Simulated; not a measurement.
**1T-NiS2 bilayer (AA) in a perpendicular field**

Wanted: the out-of-plane response of the 1T-NiS2 bilayer (AA). A positive field points along +c.

Main program and level: unnamed code; plane-wave DFT, PBE-D3(BJ), built-in PAW.

### 1. The structure

The cell holds 6 atoms: 4 S and 2 Ni. Its edges and angles: a = 3.350 Å, b = 3.350 Å, c = 45.175 Å, α = 90.0°, β = 90.0°, γ = 120.0°. Regions: layer 1: 1T-NiS2, 3 atoms (2 S and 1 Ni); layer 2: 1T-NiS2, 3 atoms (2 S and 1 Ni). Vacuum lies along c.

### 2. Relaxing the slab

The starting cell is a guess, so the in-plane lattice and the atoms are relaxed first, with the slab cut off from its images along the normal.

Input file input.yaml:

```yaml
crystal:
  lattice:
    - [3.35, 0.0, 0.0]
    - [-1.675, 2.9011851027, 0.0]
    - [0.0, 0.0, 45.1748254793]
  atoms:
    - { symbol: S, position: [0.6666666667, 0.3333333333, 0.4216950436] }
    - { symbol: Ni, position: [0.0, 0.0, 0.4442453548] }
    - { symbol: S, position: [0.3333333333, 0.6666666667, 0.4667956659] }
    - { symbol: S, position: [0.6666666667, 0.3333333333, 0.5332043341] }
    - { symbol: Ni, position: [0.0, 0.0, 0.5557546452] }
    - { symbol: S, position: [0.3333333333, 0.6666666667, 0.5783049564] }
  periodic: [true, true, false]
kpoints:
  mp_grid: { grid: [12, 12, 1] }
hamiltonian:
  xc: pbe
  dispersion: d3bj
scf:
  occupations: { method: fermi_dirac, width: 0.05 }
  convergence: { dr2_threshold: 1.0e-09 }
relax:
  f_tol: 0.004
  max_steps: 90
  cell: {}
output:
  write_potential: true
  write_density: true
  volumetric_format: npy
```

Started as:

```bash
dft run input.yaml --threads 2 --pin off --max-ram 3072MiB --backend cpu --events-out ev --progress --plain --runs-dir out
```

Numbers of over 12 decimals in the logs are rounded to 6 here.

Log:

```text
Warning: relax.cell: scf.convergence.dr2_threshold = 1e-9 eV is looser than the 2.05796840724e-10 eV advised for a relaxation that steers and ends on the stress (1e-10 eV for each atom of the cell: 6, times the square of relax.cell.stress_2d_tol = 0.05 N/m over 17.1 Å (the atoms' height at the walk's start and 5 Å past either face), 2.928e-2 GPa, over a crystal's default 0.05). What an SCF threshold leaves in a stress goes as its square root, and in the free energy as the threshold itself, and one threshold admits the most on a small cell: [figures from the program's tests cut] Set scf.convergence.dr2_threshold to 2.05796840724e-10 eV or tighter. [rest of the remark cut]
Engine: dft, aarch64-unknown-linux-gnu
Pseudopotentials: kind: paw
Pseudopotential: S, paw, valence charge 6, recommended cutoff 420 eV (normal), S.paw
Pseudopotential: Ni, paw, valence charge 18, recommended cutoff 420 eV (normal), Ni.paw
Functional definition: PBE
  parameter kappa = 0.804
  parameter beta = 0.066725
  exchange = pbe_x(kappa = kappa, mu = beta*pi^2/3)
  correlation = pbe_c(beta = beta)
Crystal: 6 atoms, lattice volume = 439.053 Å³
Basis set: ecut = 420 eV, 8683 PW (Γ), exchange–correlation on 48×48×640 points (8 copies of the dense FFT grid, shifted against one another)
Bands: 36, of which v1, the nominal top of the filled ones, is band 30 counted from 1 (29 counted from 0)
Symmetry: 12 space group operations
Space group: P-3m1 (ITA 164), of the structure as read, at distance tolerance 7.6e-5 Å
k-points: 19 of 144
Non-local potential: S, projectors of the file, l = 0: 2, l = 1: 2, l = 2: 2
Non-local potential: Ni, projectors of the file, l = 0: 3, l = 1: 2, l = 2: 3, l = 3: 1
PAW form: soft (Blöchl's): semilocal exchange-correlation on the pseudo side does not see the compensation charge
PAW one-centre angular grid: S, 110 points (default); XC on 64 Gauss nodes
PAW one-centre angular grid: Ni, 590 points (default); XC on 64 Gauss nodes
Initial density: superposition of atomic densities (neutral atoms: chi_scale 0, normalization atom), corrected by the library's trained network
Initial wavefunctions: pseudopotential atomic-orbital guess
Functional: x = pbe(κ = 0.804, μ = 0.219515), c = pbe(β = 0.066725)
SCF iter   1: F=—  HF=-15290.275867 eV  |F-HF|=—  |Δ(HF+E_count)|=         —  Δρ=3.04e-3  dr2=2.98e-2  ethr=1.77e-3  ⟨swp⟩=18.8  Hψ=5588  notcnv=0
preconditioner: auto → LDOS  [insulator: Δε(μ)=0.274 eV  Ē_g=8.084 eV  σ=0.050 eV  W_gap=0.60  n_scr=28 (ndim 8)  ℏωp=11.8 eV  f_vac=0.763  D(μ)=1.29/eV (n_scr^D=10)  ε∞_Penn≈3.1  β→1.0]
SCF iter   2: F=—  HF=-15290.286280 eV  |F-HF|=—  |Δ(HF+E_count)|=   1.04e-2  Δρ=5.96e-3  dr2=1.21e-1  ethr=4.97e-5  ⟨swp⟩=4.3  Hψ=1992  notcnv=0
SCF iter   3: F=—  HF=-15290.278694 eV  |F-HF|=—  |Δ(HF+E_count)|=   7.59e-3  Δρ=2.63e-3  dr2=2.13e-2  ethr=4.97e-5  ⟨swp⟩=2.9  Hψ=1381  notcnv=0
SCF iter   4: F=—  HF=-15290.276658 eV  |F-HF|=—  |Δ(HF+E_count)|=   2.04e-3  Δρ=3.57e-4  dr2=5.77e-4  ethr=3.56e-5  ⟨swp⟩=2.6  Hψ=1056  notcnv=0
SCF iter   5: F=—  HF=-15290.276652 eV  |F-HF|=—  |Δ(HF+E_count)|=   6.05e-6  Δρ=5.32e-5  dr2=3.40e-5  ethr=9.62e-7  ⟨swp⟩=3.1  Hψ=1523  notcnv=0
SCF iter   6: F=—  HF=-15290.276578 eV  |F-HF|=—  |Δ(HF+E_count)|=   7.37e-5  Δρ=1.02e-5  dr2=4.50e-7  ethr=5.66e-8  ⟨swp⟩=3.3  Hψ=1372  notcnv=0
SCF iter   7: F=—  HF=-15290.276516 eV  |F-HF|=—  |Δ(HF+E_count)|=   6.22e-5  Δρ=4.84e-6  dr2=1.28e-7  ethr=7.50e-10  ⟨swp⟩=3.2  Hψ=1684  notcnv=0
SCF iter   8: F=—  HF=-15290.276516 eV  |F-HF|=—  |Δ(HF+E_count)|=   2.03e-7  Δρ=1.23e-6  dr2=7.79e-9  ethr=2.13e-10  ⟨swp⟩=2.8  Hψ=1312  notcnv=0
SCF iter   9: F=-15290.276516 eV  HF=-15290.276516 eV  |F-HF|=5.54e-9  |Δ(HF+E_count)|=   1.59e-8  Δρ=3.74e-7  dr2=5.17e-10  ethr=1.67e-12  ⟨swp⟩=12.5  Hψ=6116  notcnv=0
SCF 1 converged in 9 iterations: F = -15290.276516 eV  dr2 = 5.17e-10
  greatest PAW one-centre occupation: 1.000 electrons in one spin orbital (limit 2), on the Ni atom at site 4 (counted from 0), in its partial waves of l = 1
relax step   1: F+E_penalty+E_count = -15290.27651649 eV  Δ(F+E_penalty+E_count) = +0.000e0 eV  max|allowed force component| = 1.939e0 eV/Å  Δτ_max = 0.0000 Å  P = +8.992 N/m  Ω = 439.053 Å³  fix = [c, alpha, beta]  reactions: c +0.000 N/m  (9 SCF iters, accepted)
Crystal: 6 atoms, lattice volume = 430.102 Å³
Basis set: ecut = 420 eV, 8515 PW (Γ), exchange–correlation on 48×48×640 points (8 copies of the dense FFT grid, shifted against one another)
Initial density: handed on by an earlier stage of this run
Initial wavefunctions: those handed on with the density
iter 1 solved again at ethr=1.38e-4 eV; its pass at ethr=3.10e-3 eV (dr2=8.29e-2 eV) is discarded
SCF iter   1: F=—  HF=-15290.772341 eV  |F-HF|=—  |Δ(HF+E_count)|=         —  Δρ=1.07e-2  dr2=8.46e-2  ethr=1.38e-4  ⟨swp⟩=2.4  Hψ=4905  notcnv=0
preconditioner: auto → LDOS  [metal: Δε(μ)=0.016 eV  Ē_g=7.833 eV  σ=0.050 eV  W_gap=0.08  n_scr=28 (ndim 8)  ℏωp=11.9 eV  f_vac=0.761  D(μ)=2.19/eV (n_scr^D=12)  β→1.0]
SCF iter   2: F=—  HF=-15290.809087 eV  |F-HF|=—  |Δ(HF+E_count)|=   3.67e-2  Δρ=2.26e-3  dr2=2.71e-2  ethr=1.38e-4  ⟨swp⟩=2.9  Hψ=1245  notcnv=0
SCF iter   3: F=—  HF=-15290.805554 eV  |F-HF|=—  |Δ(HF+E_count)|=   3.53e-3  Δρ=1.35e-3  dr2=1.01e-2  ethr=4.52e-5  ⟨swp⟩=3.2  Hψ=1647  notcnv=0
SCF iter   4: F=—  HF=-15290.804620 eV  |F-HF|=—  |Δ(HF+E_count)|=   9.34e-4  Δρ=2.81e-4  dr2=7.85e-4  ethr=1.68e-5  ⟨swp⟩=2.8  Hψ=1125  notcnv=0
SCF iter   5: F=—  HF=-15290.804477 eV  |F-HF|=—  |Δ(HF+E_count)|=   1.44e-4  Δρ=9.86e-5  dr2=4.51e-5  ethr=1.31e-6  ⟨swp⟩=2.0  Hψ=1116  notcnv=0
SCF iter   6: F=—  HF=-15290.804357 eV  |F-HF|=—  |Δ(HF+E_count)|=   1.20e-4  Δρ=2.13e-5  dr2=3.75e-6  ethr=7.51e-8  ⟨swp⟩=3.0  Hψ=1612  notcnv=0
SCF iter   7: F=—  HF=-15290.804300 eV  |F-HF|=—  |Δ(HF+E_count)|=   5.66e-5  Δρ=1.06e-5  dr2=4.63e-7  ethr=6.25e-9  ⟨swp⟩=2.5  Hψ=1224  notcnv=0
SCF iter   8: F=—  HF=-15290.804301 eV  |F-HF|=—  |Δ(HF+E_count)|=   4.25e-7  Δρ=2.34e-6  dr2=2.35e-8  ethr=7.71e-10  ⟨swp⟩=2.7  Hψ=1382  notcnv=0
SCF iter   9: F=—  HF=-15290.804301 eV  |F-HF|=—  |Δ(HF+E_count)|=   7.25e-8  Δρ=3.25e-7  dr2=1.14e-9  ethr=3.92e-11  ⟨swp⟩=3.4  Hψ=1558  notcnv=0
SCF iter  10: F=-15290.804301 eV  HF=-15290.804301 eV  |F-HF|=3.55e-10  |Δ(HF+E_count)|=   3.12e-9  Δρ=1.65e-7  dr2=2.01e-10  ethr=1.67e-12  ⟨swp⟩=11.1  Hψ=5545  notcnv=0
SCF 2 converged in 10 iterations: F = -15290.804301 eV  dr2 = 2.01e-10
[...]
SCF iter   7: F=—  HF=-15290.909343 eV  |F-HF|=—  |Δ(HF+E_count)|=   9.39e-5  Δρ=1.75e-5  dr2=2.29e-6  ethr=9.19e-8  ⟨swp⟩=2.5  Hψ=1147  notcnv=0
SCF iter   8: F=—  HF=-15290.909281 eV  |F-HF|=—  |Δ(HF+E_count)|=   6.19e-5  Δρ=4.02e-6  dr2=8.03e-8  ethr=3.81e-9  ⟨swp⟩=3.3  Hψ=1526  notcnv=0
SCF iter   9: F=—  HF=-15290.909281 eV  |F-HF|=—  |Δ(HF+E_count)|=   7.42e-8  Δρ=2.25e-6  dr2=1.57e-8  ethr=1.34e-10  ⟨swp⟩=3.2  Hψ=1591  notcnv=0
SCF iter  10: F=—  HF=-15290.909281 eV  |F-HF|=—  |Δ(HF+E_count)|=   1.33e-8  Δρ=5.21e-7  dr2=1.22e-9  ethr=2.62e-11  ⟨swp⟩=2.6  Hψ=1223  notcnv=0
SCF iter  11: F=-15290.909281 eV  HF=-15290.909281 eV  |F-HF|=5.25e-9  |Δ(HF+E_count)|=   2.19e-8  Δρ=3.12e-7  dr2=3.09e-10  ethr=1.67e-12  ⟨swp⟩=10.9  Hψ=5369  notcnv=0
SCF 3 converged in 11 iterations: F = -15290.909281 eV  dr2 = 3.09e-10
relax step   3: F+E_penalty+E_count = -15290.90928077 eV  Δ(F+E_penalty+E_count) = -1.050e-1 eV  max|allowed force component| = 9.967e-2 eV/Å  Δτ_max = 0.1957 Å  P = +1.223 N/m  Ω = 431.073 Å³  energy of the carried Pulay correction = +2.983e-4 eV  fix = [c, alpha, beta]  reactions: c +0.000 N/m  (11 SCF iters, accepted)
[...]
relax step   4: F+E_penalty+E_count = -15290.91450071 eV  Δ(F+E_penalty+E_count) = -5.220e-3 eV  max|allowed force component| = 7.309e-2 eV/Å  Δτ_max = 0.0604 Å  P = +0.199 N/m  Ω = 435.539 Å³  energy of the carried Pulay correction = +1.307e-4 eV  fix = [c, alpha, beta]  reactions: c +0.000 N/m  (10 SCF iters, accepted)
[...]
relax step   5: F+E_penalty+E_count = -15290.91604955 eV  Δ(F+E_penalty+E_count) = -1.549e-3 eV  max|allowed force component| = 1.020e-2 eV/Å  Δτ_max = 0.0203 Å  P = +0.025 N/m  Ω = 436.499 Å³  energy of the carried Pulay correction = +9.490e-5 eV  fix = [c, alpha, beta]  reactions: c +0.000 N/m  (8 SCF iters, accepted)
[...]
relax step   6: F+E_penalty+E_count = -15290.91606922 eV  Δ(F+E_penalty+E_count) = -1.967e-5 eV  max|allowed force component| = 7.092e-4 eV/Å  Δτ_max = 0.0028 Å  P = -0.002 N/m  Ω = 436.624 Å³  energy of the carried Pulay correction = +9.024e-5 eV  fix = [c, alpha, beta]  reactions: c -0.000 N/m  (6 SCF iters, accepted)
Initial wavefunctions: pseudopotential atomic-orbital guess (no wavefunctions were taken with the density)
iter 1 solved again at ethr=3.78e-7 eV; its pass at ethr=3.10e-3 eV (dr2=2.27e-4 eV) is discarded
SCF iter   1: F=—  HF=-15290.916148 eV  |F-HF|=—  |Δ(HF+E_count)|=         —  Δρ=2.36e-6  dr2=7.75e-9  ethr=3.78e-7  ⟨swp⟩=5.4  Hψ=8148  notcnv=0
eigensolver tolerance schedule: the retry pair's looser diagonalisation over-reported the residual by 29278.20 of it (diagonalisation noise at an unbounded share of the residual, at the tolerance the schedule requests for it); recorded, not acted on — ethr = c·dr2/N_el stays at c = 1.0e-1
preconditioner: auto → LDOS  [metal: Δε(μ)=0.011 eV  Ē_g=7.754 eV  σ=0.050 eV  W_gap=0.06  n_scr=28 (ndim 8)  ℏωp=11.8 eV  f_vac=0.769  D(μ)=2.29/eV (n_scr^D=14)  β→1.0]
SCF iter   2: F=—  HF=-15290.915995 eV  |F-HF|=—  |Δ(HF+E_count)|=   1.53e-4  Δρ=1.04e-5  dr2=3.01e-7  ethr=1.29e-11  ⟨swp⟩=6.2  Hψ=3081  notcnv=0
SCF iter   3: F=—  HF=-15290.915994 eV  |F-HF|=—  |Δ(HF+E_count)|=   1.64e-7  Δρ=3.78e-6  dr2=4.38e-8  ethr=1.29e-11  ⟨swp⟩=2.3  Hψ=1316  notcnv=0
SCF iter   4: F=—  HF=-15290.915994 eV  |F-HF|=—  |Δ(HF+E_count)|=   1.28e-7  Δρ=1.01e-6  dr2=5.52e-9  ethr=1.29e-11  ⟨swp⟩=3.2  Hψ=1423  notcnv=0
SCF iter   5: F=-15290.915995 eV  HF=-15290.915994 eV  |F-HF|=1.28e-8  |Δ(HF+E_count)|=   3.32e-9  Δρ=1.12e-7  dr2=2.10e-10  ethr=1.67e-12  ⟨swp⟩=14.8  Hψ=6512  notcnv=0
SCF 7 converged in 5 iterations: F = -15290.915995 eV  dr2 = 2.10e-10
relax step   7: F+E_penalty+E_count = -15290.91599450 eV  Δ(F+E_penalty+E_count) = +7.472e-5 eV  max|allowed force component| = 7.084e-4 eV/Å  Δτ_max = 0.0000 Å  P = -0.007 N/m  Ω = 436.624 Å³  fix = [c, alpha, beta]  reactions: c -0.000 N/m  stress off target by 6.90e-3 N/m on what of the cell is left free  SCF on the basis re-selected at this cell (its energy is not comparable with the rows above)  (5 SCF iters)
basis re-selected at this cell: Δ(F+E_penalty+E_count) = +7.472e-5 eV, ΔP = -0.005 N/m vs the last step (what re-selecting the basis moved, of the pressure what is left beyond the Pulay correction that the steps carried, after the strain that the cell walked since its last selection, with what the two solves' SCF thresholds leave and, on support functions, any second-order correction that the steps lacked; it is no m [...]
WARN: The output density's exchange-correlation potential varies sharply where the density is thin. Do not read a vacuum level from v_tot or v_xc, or from such a field of the output density. On a cell that repeats whose density bears no net charge and no dipole along the vacuum's axis use v_es (v_loc + v_h of the components); under efield.dipole_correction with no amplitude use v_es + v_field, which holds any externa [...]
SCF converged after 5 iterations
Free energy (F): -15290.915995 eV
Harris-Foulkes:  -15290.915994 eV  (|F-HF|=1.28e-8)
Internal energy: -15290.897780 eV  (E = F + TS)
E sigma→0 (E₀):  -15290.906887 eV
Entropy (-TS):   -0.018215 eV (-3.036 meV/atom)
Fermi energy:    -5.471181 eV
--- Per-component energies (eV) ---
  E_band       = -1751.537331
  E_kinetic    = 989.691527
  E_local      = -297703.667914  (includes V_loc(G=0)·N_el)
  E_nonlocal   = 1377.064844
  E_hartree    = 147605.066438
  E_xc         = -558.341395
  E_vxc        = -569.070444  (∫ρ·V_xc dr)
  E_paw        = -5652.610561  (= ΣΔE_a)
  E_vpaw       = -1055.692937  (= ΣTr[D̂ρ^β])
  E_aug_tail   = 0.001000  (compensation charges beyond the density's cutoff)
  E_ewald      = 138653.794035
  E_disp       = -1.895754  (pairwise vdW)
  E_smearing   = -0.018215  (= −TS)
  E_closure    = 0.000000  (closes the sum)
  Σ components = -15290.915995   (vs F -15290.915995, Δ=0.00e0)
--- Forces (eV/Å), atoms counted from 1 ---
  atom   1  S      0.00000000    -0.00000000    -0.00030816
  atom   2  Ni     0.00000000    -0.00000000     0.00070836
  atom   3  S     -0.00000000     0.00000000    -0.00062350
  atom   4  S     -0.00000000     0.00000000     0.00062350
  atom   5  Ni     0.00000000     0.00000000    -0.00070836
  atom   6  S      0.00000000     0.00000000     0.00030816
  max |Σ_I F_I| component: 9.25e-18 eV/Å
--- 2D stress c σ (N/m, compression-positive) ---
       -0.006903      -0.000000       0.000000
       -0.000000      -0.006903       0.000000
        0.000000       0.000000      -0.000000
  P = ½ c Tr σ = -0.0069 N/m
--- Band table (eV; the first three rows and the last of 19) ---
  k-point 0: bands = [... 26 lower, -6.2219, -5.8784, -5.8784, -4.9309, -4.2544, -4.2544, -3.8651, -3.8651, ... 2 higher]
  k-point 1: bands = [... 26 lower, -6.3046, -6.1674, -5.9369, -4.9438, -4.4620, -4.3315, -4.1933, -3.8944, ... 2 higher]
  k-point 2: bands = [... 26 lower, -6.5513, -6.3907, -6.1562, -5.7280, -4.9091, -4.4704, -4.3185, -3.9367, ... 2 higher]
  k-point 18: bands = [... 26 lower, -7.4278, -7.4278, -7.1596, -7.1596, -5.4232, -5.4232, -4.2264, -4.2264, ... 2 higher]
  the weakly bound empty levels are not read free of the cell's end (no_gap_told)
--- Relaxed structure (6 steps of the walk, 6 accepted, 1 SCFs on fresh bases) ---
  F+E_penalty+E_count = -15290.91599450 eV   max|allowed force component| = 7.084e-4 eV/Å   (the final SCF, on the basis selected at the relaxed cell)
  cell:  # Å, volume = 436.6238 Å³
    - [3.340720, 0, 0]
    - [-1.670360, 2.893149, 0]
    - [0, 0, 45.1748254793]
  atoms:
    - { symbol: S, position: [0.666667, 0.333333, 0.424324] }
    - { symbol: Ni, position: [0, 0, 0.450554] }
    - { symbol: S, position: [0.333333, 0.666667, 0.475899] }
    - { symbol: S, position: [0.666667, 0.333333, 0.524101] }
    - { symbol: Ni, position: [0, 0, 0.549446] }
    - { symbol: S, position: [0.333333, 0.666667, 0.575676] }
```

Elapsed: 2.5 min, on 2 threads of Arm Neoverse N1, shared host; peak memory 0.76 GiB; 5 min of CPU time.

This run has no spin polarisation, although Ni can carry a moment.

Relaxation path:

| step | energy less that of the first step (eV) | largest force component (eV/Å) | volume (Å³) |
| --- | --- | --- | --- |
| 1 | 0.0000 | 1.9392 | 439.05 |
| 2 | -0.5278 | 0.6221 | 430.10 |
| 3 | -0.6328 | 0.0997 | 431.07 |
| 4 | -0.6380 | 0.0731 | 435.54 |
| 5 | -0.6395 | 0.0102 | 436.50 |
| 6 | -0.6396 | 0.0007 | 436.62 |
| 7* | -0.6395 | 0.0007 | 436.62 |

Relaxation steps marked * repeat the geometry before them on a plane-wave basis chosen anew for their cell, so energy and pressure can jump there.

The run keeps the 12 symmetry operations that it works with, so distortions that break them were not tested.

| cell as run | before | after | change |
| --- | --- | --- | --- |
| a (Å) | 3.350 | 3.341 | -0.3 % |
| b (Å) | 3.350 | 3.341 | -0.3 % |

The atoms that moved most (Å, along periodic axes as changes of fractional coordinates times the final cell, across vacuum about the mean position):

```
atom     dx     dy      dz  length
  S4  0.000  0.000  -0.411   0.411
  S3  0.000  0.000   0.411   0.411
 Ni5  0.000  0.000  -0.285   0.285
 Ni2  0.000  0.000   0.285   0.285
  S1  0.000  0.000   0.119   0.119
  S6  0.000  0.000  -0.119   0.119
```

The relaxed structure:

```cif
data_structure
_symmetry_space_group_name_H-M 'P 1'
_symmetry_Int_Tables_number 1
_cell_length_a 3.3407
_cell_length_b 3.3407
_cell_length_c 45.1748
_cell_angle_alpha 90.000
_cell_angle_beta 90.000
_cell_angle_gamma 120.000
_cell_volume 436.62
loop_
_atom_site_label
_atom_site_type_symbol
_atom_site_fract_x
_atom_site_fract_y
_atom_site_fract_z
_atom_site_occupancy
S1 S 0.66667 0.33333 0.42432 1
Ni2 Ni 0.00000 0.00000 0.45055 1
S3 S 0.33333 0.66667 0.47590 1
S4 S 0.66667 0.33333 0.52410 1
Ni5 Ni 0.00000 0.00000 0.54945 1
S6 S 0.33333 0.66667 0.57568 1
```

Numbers from this step:

```yaml
energy_at_zero_smearing: -15290.9069 eV
```

The lattice constant a goes from 3.350 to 3.341 Å.

[end of part 1 of 2]

[Logs are printed without paths, hosts, clocks, repeated set-up lines and the standing remarks that a program may print on its own settings, such as how far it seeks lower states.]

[Hosts, paths, dates, database ids (printed as entryN), source tags and the programs' standing remarks are cut or masked in the printed files.]

[Maps of the electrostatic potential energy from the program leave out the sawtooth potential of an applied field or a dipole correction, so their vacuum need not be flat; planar profiles and work functions include it.]
